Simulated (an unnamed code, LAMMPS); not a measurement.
# Liquid Mg at 1150 K (73 atoms): cheaper and dearer calculations compared, part 2 of 2

One fixed geometry of liquid Mg at 1150 K (73 atoms) is solved on a ladder of settings. A setting counts as converged where the r.m.s. difference of forces stays under 1 % of the r.m.s. force.

unnamed code; Kohn-Sham DFT, PBE, PAW (set soft_2), plane waves.

The cell: 73 Mg. The network of bonds at the start is that of the classical potential that made the cell.

So far. Step 5 (Cutoff 600 eV): Forces differ from the reference by 0.05 meV/Å r.m.s., 0.011 % of their size, well within a tolerance of 1 %; the energy by -0.20 meV/atom. It took 3.1 min and 7 cycles; the reference's time can't be set against it, since the two runs asked for unlike analyses.

**6. Accuracy high**

The program's preset is set to high. The cutoff stays at 420 eV, so this doesn't test the plane-wave basis.

File input.yaml:

```yaml
crystal:
  lattice:
    - [12.7533, 0.0, 0.0]
    - [0.0, 12.7533, 0.0]
    - [0.0, 0.0, 12.7533]
  atoms:
    [... the 73 atom lines of step 3 ...]
kpoints:
  mp_grid: { grid: [2, 2, 2] }
hamiltonian:
  xc: pbe
scf:
  occupations: { method: fermi_dirac, width: 0.1 }
output:
  forces: true
  stress: true
  populations: intrinsic
  dos:
    method: { smearing: { sigma: 0.08 } }
    de: 0.1
    projected: { site_lists: { Mg: [Mg] } }
  eigenvalues: true
accuracy: high
```

Started as:

```bash
dft run input.yaml --threads 8 --pin off --max-ram 15872MiB --backend cpu --events-out ev --progress --plain --runs-dir out
```

Numbers of over 12 decimals in the logs are rounded to 6 here.

The log of the run:

```text
[...]
Crystal: 73 atoms, lattice volume = 2074.282 Å³
Basis set: ecut = 420 eV, 40651 PW (Γ), exchange–correlation on 200×200×200 points (8 copies of the dense FFT grid, shifted against one another)
Bands: 438, of which v1, the nominal top of the filled ones, is band 365 counted from 1 (364 counted from 0)
Symmetry: 1 space group operations
[...]
k-points: 8
[...]
SCF iter   1: F=—  HF=-140415.673011 eV  |F-HF|=—  |Δ(HF+E_count)|=         —  Δρ=1.39e-3  dr2=7.73e-1  ethr=1.77e-3  ⟨swp⟩=9.9  Hψ=15159  notcnv=0  defer=10
[...]
SCF iter   8: F=—  HF=-140415.639427 eV  |F-HF|=—  |Δ(HF+E_count)|=   1.83e-9  Δρ=1.69e-7  dr2=1.02e-9  ethr=2.15e-12  ⟨swp⟩=2.8  Hψ=6550  notcnv=0
SCF iter   9: F=-140415.639427 eV  HF=-140415.639427 eV  |F-HF|=1.16e-10  |Δ(HF+E_count)|=  5.82e-11  Δρ=3.73e-8  dr2=5.53e-11  ethr=1.00e-12  ⟨swp⟩=4.0  Hψ=9791  notcnv=0
SCF 1 converged in 9 iterations: F = -140415.639427 eV  dr2 = 5.53e-11
[...]
SCF converged after 9 iterations
Free energy (F): -140415.639427 eV
[...]
Internal energy: -140414.321163 eV  (E = F + TS)
E sigma→0 (E₀):  -140414.980295 eV
Entropy (-TS):   -1.318264 eV (-18.058 meV/atom)
Fermi energy:    3.936582 eV
[...]
Σ components = -140415.639427   (vs F -140415.639427, Δ=0.00e0)
--- Forces (eV/Å), atoms counted from 1 ---
  atom   1  Mg     0.25581327     0.50087843    -0.01550290
  atom   2  Mg     0.36210718    -0.45610370    -0.19543794
  atom   3  Mg     0.36797805    -0.38292891    -0.57635690
  atom   4  Mg    -0.55789271     0.17559917     0.26719072
[...]
atom  73  Mg    -0.30013238     0.48460111     0.13688780
  max |Σ_I F_I| component: 7.63e-7 eV/Å
--- Stress (GPa, compression-positive) ---
       -1.110394       0.168727      -0.221371
        0.168727      -0.262522      -0.299554
       -0.221371      -0.299554      -0.352093
  P = ⅓ Tr σ = -0.5750 GPa (-5.750 kbar)
--- Band table (eV; the first three rows and the last of 8) ---
[...]
--- intrinsic populations: 73 sites ---
  site symbol       q [e]
     0     Mg      9.9448
     1     Mg      9.9501
     2     Mg      9.9354
[...]
72     Mg      9.9519
  spilling = 0.004524 (of n_electrons = 730.000000)
```

The job ended after 2 min (8 threads of Intel Xeon Platinum 8375C at 2.90GHz (Ice Lake), shared host; peak memory 13 GiB).

Forces differ from the reference by 0.002 meV/Å r.m.s., 4.0e-4 % of their size.

**7. RPW86 exchange with PBE correlation+rVV10**

The model changes to rPW86 exchange with PBE correlation+rVV10: the semilocal functional is swapped along with the treatment of dispersion, so the differences belong to both.

This step: Kohn-Sham DFT, rPW86 exchange with PBE correlation+rVV10, PAW (set soft_2), plane waves (unnamed code).

Edit input.yaml of step 6 so:

```diff
@@ -10,3 +10,4 @@
 hamiltonian:
-  xc: pbe
+  xc: { exchange: rpw86, correlation: pbe }
+  dispersion: rvv10
 scf:
@@ -22,2 +23 @@
   eigenvalues: true
-accuracy: high
```

The log of the run:

```text
[...]
Crystal: 73 atoms, lattice volume = 2074.282 Å³
Basis set: ecut = 420 eV, 40651 PW (Γ), exchange–correlation on 192×192×192 points (8 copies of the dense FFT grid, shifted against one another)
Bands: 438, of which v1, the nominal top of the filled ones, is band 365 counted from 1 (364 counted from 0)
Symmetry: 1 space group operations
[...]
k-points: 8
[...]
rVV10 density: all electrons in the spheres
[...]
SCF iter   1: F=—  HF=-141053.576999 eV  |F-HF|=—  |Δ(HF+E_count)|=         —  Δρ=2.49e-3  dr2=9.05e-1  ethr=1.77e-3  ⟨swp⟩=9.8  Hψ=15137  notcnv=0  defer=10
[...]
SCF iter   7: F=—  HF=-141053.536421 eV  |F-HF|=—  |Δ(HF+E_count)|=   1.01e-6  Δρ=1.69e-6  dr2=1.17e-7  ethr=2.49e-10  ⟨swp⟩=2.0  Hψ=4630  notcnv=0  defer=13
SCF iter   8: F=-141053.536421 eV  HF=-141053.536421 eV  |F-HF|=2.62e-9  |Δ(HF+E_count)|=   9.87e-8  Δρ=4.71e-7  dr2=1.01e-8  ethr=1.37e-11  ⟨swp⟩=11.5  Hψ=13703  notcnv=0
SCF 1 converged in 8 iterations: F = -141053.536421 eV  dr2 = 1.01e-8
[...]
SCF converged after 8 iterations
Free energy (F): -141053.536421 eV
[...]
Internal energy: -141052.216067 eV  (E = F + TS)
E sigma→0 (E₀):  -141052.876244 eV
Entropy (-TS):   -1.320355 eV (-18.087 meV/atom)
Fermi energy:    3.893323 eV
[...]
Σ components = -141053.536421   (vs F -141053.536421, Δ=0.00e0)
--- Forces (eV/Å), atoms counted from 1 ---
  atom   1  Mg     0.25498760     0.49600680    -0.02129953
  atom   2  Mg     0.34110235    -0.44361425    -0.18719201
  atom   3  Mg     0.36150708    -0.38115048    -0.56754353
  atom   4  Mg    -0.53043396     0.16267498     0.24791060
[...]
atom  73  Mg    -0.31206774     0.46579945     0.11989646
  max |Σ_I F_I| component: 8.26e-5 eV/Å
--- Stress (GPa, compression-positive) ---
       -1.376271       0.144831      -0.201480
        0.144831      -0.548351      -0.286981
       -0.201480      -0.286981      -0.611457
  P = ⅓ Tr σ = -0.8454 GPa (-8.454 kbar)
--- Band table (eV; the first three rows and the last of 8) ---
[...]
--- intrinsic populations: 73 sites ---
  site symbol       q [e]
     0     Mg      9.9447
     1     Mg      9.9496
     2     Mg      9.9352
[...]
72     Mg      9.9530
  spilling = 0.004486 (of n_electrons = 730.000000)
```

It took 1.8 min on 8 threads; peak memory 13 GiB; 14 min of CPU time.

Keys that differ from the reference: hamiltonian.dispersion = "rvv10", hamiltonian.xc removed, hamiltonian.xc.correlation = "pbe" and hamiltonian.xc.exchange = "rpw86".

Forces differ from the reference by 18 meV/Å r.m.s., 4.0 % of their size; the pressure by -0.27 GPa.

**8. What each setting buys**

Differences are against the plane-wave reference (Kohn-Sham DFT, PBE, PAW (set soft_2), plane waves), whose r.m.s. force component is 0.457 eV/Å. Energies are set beside the reference only for runs with its functional, potentials and electron count. The program adds a Pulay correction for the finite basis to its stress, so pressure follows the cutoff otherwise than in a code without one. Times are for 8 threads of Intel Xeon Platinum 8375C at 2.90GHz (Ice Lake), shared host. The reference's time includes grids, which some other runs skip.

| run | Δ force, r.m.s. (meV/Å) | share of r.m.s. force (%) | Δ energy (meV/atom) | Δ pressure (GPa) | cycles | time | host memory (GiB) |
| --- | --- | --- | --- | --- | --- | --- | --- |
| reference | - | - | - | - | 7 | 1.9 min | 12 |
| cutoff 350 eV | 0.148 | 0.0324 | 1.07 | -0.0013 | 7 | 91 s | 12 |
| cutoff 600 eV | 0.05 | 0.011 | -0.197 | -0.001 | 7 | 3.1 min | 12 |
| accuracy high | 0.002 | 4.0e-4 | 0 | 0 | 9 | 2 min | 13 |
| rPW86 exchange with PBE correlation+rVV10 | 18.4 | 4.04 | - | -0.270 | 8 | 1.8 min | 13 |

**9. What the reference run shows**

With the settings judged, the reference run is read for its physics.

Neighbours are counted within 4.18 Å (Mg-Mg).

Length of the force by element and coordination:

| element | coordination | atoms | mean length of the force (eV/Å) | spread | least | most |
| --- | --- | --- | --- | --- | --- | --- |
| Mg | all | 73 | 0.663 | 0.432 | 0.0763 | 2.38 |
| Mg | 8 | 3 | 0.417 | 0.229 | 0.195 | 0.733 |
| Mg | 9 | 11 | 0.525 | 0.225 | 0.171 | 0.873 |
| Mg | 10 | 12 | 0.634 | 0.412 | 0.0763 | 1.42 |
| Mg | 11 | 17 | 0.742 | 0.443 | 0.192 | 1.83 |
| Mg | 12 | 20 | 0.657 | 0.427 | 0.224 | 2.08 |
| Mg | 13 | 8 | 0.637 | 0.229 | 0.290 | 0.975 |
| Mg | 14 | 2 | 1.47 | 0.910 | 0.556 | 2.38 |

States in the cell by windows of 1 eV, zero at the Fermi level; the larger projections on atomic orbitals stand beside the total:

| from (eV) | to (eV) | total | Mg s |
| --- | --- | --- | --- |
| -14 | -7 | 0.0 | 0.0 |
| -7 | -6 | 2.5 | 2.5 |
| -6 | -5 | 11.5 | 11.4 |
| -5 | -4 | 17.4 | 17.0 |
| -4 | -3 | 22.8 | 21.5 |
| -3 | -2 | 26.7 | 22.8 |
| -2 | -1 | 30.4 | 20.6 |
| -1 | 0 | 36.6 | 14.7 |
| 0 | 1 | 35.8 | 9.9 |
| 1 | 2 | 41.2 | 7.0 |

The stored curve holds about 148 of the 730 electrons; the rest, give or take the few that broadening carries across the Fermi level, lie in deeper levels below its range.

The levels nearest the highest filled one (over half full), pooled over k-points and spins:

| level less the highest filled one (eV) | occupation |
| --- | --- |
| -0.0445 | 1.25 |
| -0.0301 | 1.19 |
| -0.0292 | 1.18 |
| -0.0263 | 1.17 |
| -0.0057 | 1.07 |
| 0 | 1.04 |
| 0.008 | 0.997 |
| 0.0149 | 0.963 |
| 0.0187 | 0.944 |
| 0.0209 | 0.933 |
| 0.0223 | 0.926 |
| 0.0305 | 0.886 |

Valence density in the ac plane at fractional y = 0.354, with atoms of Mg within 0.2 Å of it. It is the smooth field of the valence electrons, not physical close to the nuclei.

Ten steps, logarithmic in the rise over the least value, from '0' (0 e/Å³) to '9' (21 e/Å³), each cell a mean:
```
012100000001100000146410000000000000
000000000011100000279830000000000000
000000000011100000157620000000000000
000000000000000000000000000000000000
000000000000000000000000000000000000
000000000000000000000000000000000000
000000000000000000000011100000000000
000000012100000000000388510000000000
000000268620000000000489610000000000
000000279730000000000123100000000000
000000024210000111000000000000000000
000000000000003663000000000122100000
001000000000002553000000001698400000
267510000000000110000000001587400000
389710000121000000000000000121000000
134200002797200000000000000000000000
000000002797200000000000000000000000
000000000221000000000000000000000000
000000000000000000000000000000000000
000000000000000000000000000000000000
000000000000000123100000366200000000
023200000000000134200001699410000000
279830000000000011100001355200000000
279730000000000000011000000000000000
```
Columns run along a (12.8 Å), rows up along c (12.8 Å). Atoms in or near the plane, at fractional coordinates: Mg at (0.71, 0.10), Mg at (0.79, 0.45), Mg at (0.64, 0.65), Mg at (0.57, 0.92), Mg at (0.28, 0.32), Mg at (0.06, 0.04), Mg at (0.23, 0.61).

Electrostatic potential energy in the ac plane at fractional y = 0.354, with atoms of Mg within 0.2 Å of it. With pseudopotentials it is smooth inside the atoms' cores, unlike the true potential.

Ten even steps from '0' (-51 eV) to '9' (7 eV), each cell a mean:
```
877789999988889999853478999999999999
999999999887789998610058999999999999
999999999888889999741368999999999999
999999999999999999988889999999999999
999999999999999999999999999999999999
999999999999999999999999999999999999
999999999999999999999877889999999999
999999887789999999998510379999999999
999998720268999999998400279999999999
999998610168999999998866789999999999
999999865689998778999999999999999999
999999999999986225899999998766899999
888899999999986336899999997200489999
632479999999998888999999997301589998
500178998777899999999999998877899998
755689986102689999999999999999999999
988999986102689999999999999999999999
999999998767899999999999999999999999
999999999999999999999999999999999999
999999999999999988899999888899999999
999999999999999865789998523689999999
876689999999998765689997200489999999
610158999999999888889998644789999998
620168999999999999988899888999999998
```
Columns run along a (12.8 Å; values clipped at the 3rd and 97th percentile), rows up along c (12.8 Å). Atoms in or near the plane, at fractional coordinates: Mg at (0.71, 0.10), Mg at (0.79, 0.45), Mg at (0.64, 0.65), Mg at (0.57, 0.92), Mg at (0.28, 0.32), Mg at (0.06, 0.04), Mg at (0.23, 0.61).

**10. Local order**

Bonds and neighbours are counted at the geometry of the runs.

Density 1.42 g/cm³, 28.41 Å³ an atom.

Pair distribution function in bins of 0.1 Å:

| r (Å) | total |
| --- | --- |
| 2.25 | 0.00 |
| 2.35 | 0.11 |
| 2.45 | 0.00 |
| 2.55 | 0.19 |
| 2.65 | 0.35 |
| 2.75 | 0.74 |
| 2.85 | 1.36 |
| 2.95 | 2.43 |
| 3.05 | 2.32 |
| 3.15 | 2.31 |
| 3.25 | 2.81 |
| 3.35 | 1.66 |
| 3.45 | 2.23 |
| 3.55 | 1.48 |
| 3.65 | 1.16 |
| 3.75 | 1.24 |
| 3.85 | 0.71 |
| 3.95 | 0.68 |
| 4.05 | 0.57 |
| 4.15 | 0.40 |
| 4.25 | 0.51 |
| 4.35 | 0.69 |
| 4.45 | 0.72 |
| 4.55 | 0.51 |
| 4.65 | 0.77 |
| 4.75 | 0.91 |
| 4.85 | 0.84 |
| 4.95 | 0.98 |
| 5.05 | 0.87 |
| 5.15 | 0.84 |
| 5.25 | 0.72 |
| 5.35 | 0.82 |
| 5.45 | 0.75 |
| 5.55 | 1.09 |
| 5.65 | 1.49 |
| 5.75 | 1.44 |
| 5.85 | 1.09 |
| 5.95 | 1.30 |
| 6.05 | 1.54 |
| 6.15 | 1.10 |
| 6.25 | 1.00 |
| 6.35 | 1.08 |

Bonds by pair of elements; cutoffs follow the first minimum of g(r), held within bounds set by covalent radii, and pairs that aren't listed don't count as bonded:

| pair A-B | cutoff (Å) | bonds | mean length (Å) | spread (Å) | shortest (Å) | B about A | A about B |
| --- | --- | --- | --- | --- | --- | --- | --- |
| Mg-Mg | 4.18 | 401 | 3.37 | 0.364 | 2.39 | 11.0 | 11.0 |

How many atoms have how many bonded neighbours:

| element | mean | 8 | 9 | 10 | 11 | 12 | 13 | 14 |
| --- | --- | --- | --- | --- | --- | --- | --- | --- |
| Mg | 11.0 | 3 | 11 | 12 | 17 | 20 | 8 | 2 |

Bond length by coordination (bonds to H left out):

| element | coordination | atoms | mean bond length (Å) |
| --- | --- | --- | --- |
| Mg | 8 | 3 | 3.31 |
| Mg | 9 | 11 | 3.35 |
| Mg | 10 | 12 | 3.33 |
| Mg | 11 | 17 | 3.36 |
| Mg | 12 | 20 | 3.40 |
| Mg | 13 | 8 | 3.40 |
| Mg | 14 | 2 | 3.41 |

By these cutoffs 27 % of Mg atoms have 12 bonded neighbours. Bonds at Mg atoms with 8 neighbours average 3.31 Å, against 3.40 Å at those with 13.

The surroundings of Mg39, which bears the longest force, nearest first, numbered as they follow in the input and with coordinates relative to it.

| atom | x | y | z | distance (Å) | bonds | Fx | Fy | Fz (eV/Å) |
| --- | --- | --- | --- | --- | --- | --- | --- | --- |
| Mg39 | 0.00 | 0.00 | 0.00 | 0.00 | 14 | -0.89 | 0.39 | 2.17 |
| Mg43 | 0.75 | -0.14 | -2.26 | 2.39 | 12 | 1.36 | 0.58 | -1.47 |
| Mg27 | 1.59 | -1.26 | 2.15 | 2.95 | 12 | 0.16 | 0.27 | 1.05 |
| Mg67 | -0.65 | -2.75 | -0.87 | 2.96 | 13 | 0.16 | 0.75 | -0.26 |
| Mg63 | 0.88 | 2.68 | -1.22 | 3.07 | 10 | 0.08 | 0.41 | 0.40 |
| Mg41 | 0.27 | 1.94 | 2.42 | 3.11 | 13 | 0.13 | 0.62 | -0.64 |
| Mg15 | -3.09 | -0.33 | -0.71 | 3.19 | 13 | 0.41 | -0.21 | 0.05 |
| Mg8 | 3.08 | 0.79 | 0.95 | 3.31 | 12 | 0.13 | 0.58 | -0.36 |
| Mg71 | -1.81 | -1.60 | 2.34 | 3.36 | 13 | -0.24 | 0.33 | 0.00 |
| Mg14 | 2.52 | -2.30 | -0.43 | 3.44 | 12 | 0.14 | -0.15 | -0.10 |
| Mg55 | -1.90 | 1.79 | -2.34 | 3.50 | 11 | 0.45 | 0.10 | -0.52 |
| Mg48 | -2.41 | 2.58 | 0.37 | 3.56 | 12 | 1.10 | 0.62 | -0.06 |
| Mg5 | -2.94 | 1.14 | 2.58 | 4.07 | 9 | -0.07 | -0.06 | 0.79 |
| Mg21 | -1.22 | -1.18 | -3.78 | 4.14 | 13 | -0.80 | -0.43 | -0.35 |
| Mg19 | 0.19 | -3.56 | 2.12 | 4.15 | 13 | -0.28 | -0.12 | 0.60 |

The column of bonds counts only the pairs Mg-Mg within 4.18 Å; other neighbours, such as metal atoms beside each other in a compound, aren't counted, and periodic images can show an atom twice.

**11. Summary of results**

```json
{"free energy per atom": "-1923.5019 eV/atom", "pressure": "-0.575 GPa", "r.m.s. force component": "0.457 eV/Å", "wall time of the 5 DFT runs": "10 min"}
```

In words: Tightening the reference moves its forces by 0.011 % with a cutoff of 600 eV and 4.0e-4 % with the preset high at the same cutoff, within the tolerance. No finished run tests a denser k-mesh on its own, so convergence there is open, and in a cell without a clear gap sampling can be the largest error. Of the other numerical variants, cutoff 350 eV (0.032 %) stays within 1 % of the reference. The change to rPW86 exchange with PBE correlation+rVV10 moves the forces by 18 meV/Å r.m.s. (4.0 %).

130 levels are partly filled, by over 2 % (on the run's k-points), as in a metal. Counting bonds as in the table, 27 % of Mg atoms have 12 bonded neighbours.

What to keep in mind: The force components of 0.46 eV/Å r.m.s. come partly from thermal motion and partly from the difference between the classical potential and DFT. The pressure of a single frame lacks the kinetic term.

[Logs are printed without paths, hosts, clocks, repeated set-up lines and the standing remarks that a program may print on its own settings, such as how far it seeks lower states.]

[Hosts, paths, dates, database ids (printed as entryN), source tags and the programs' standing remarks are cut or masked in the printed files.]
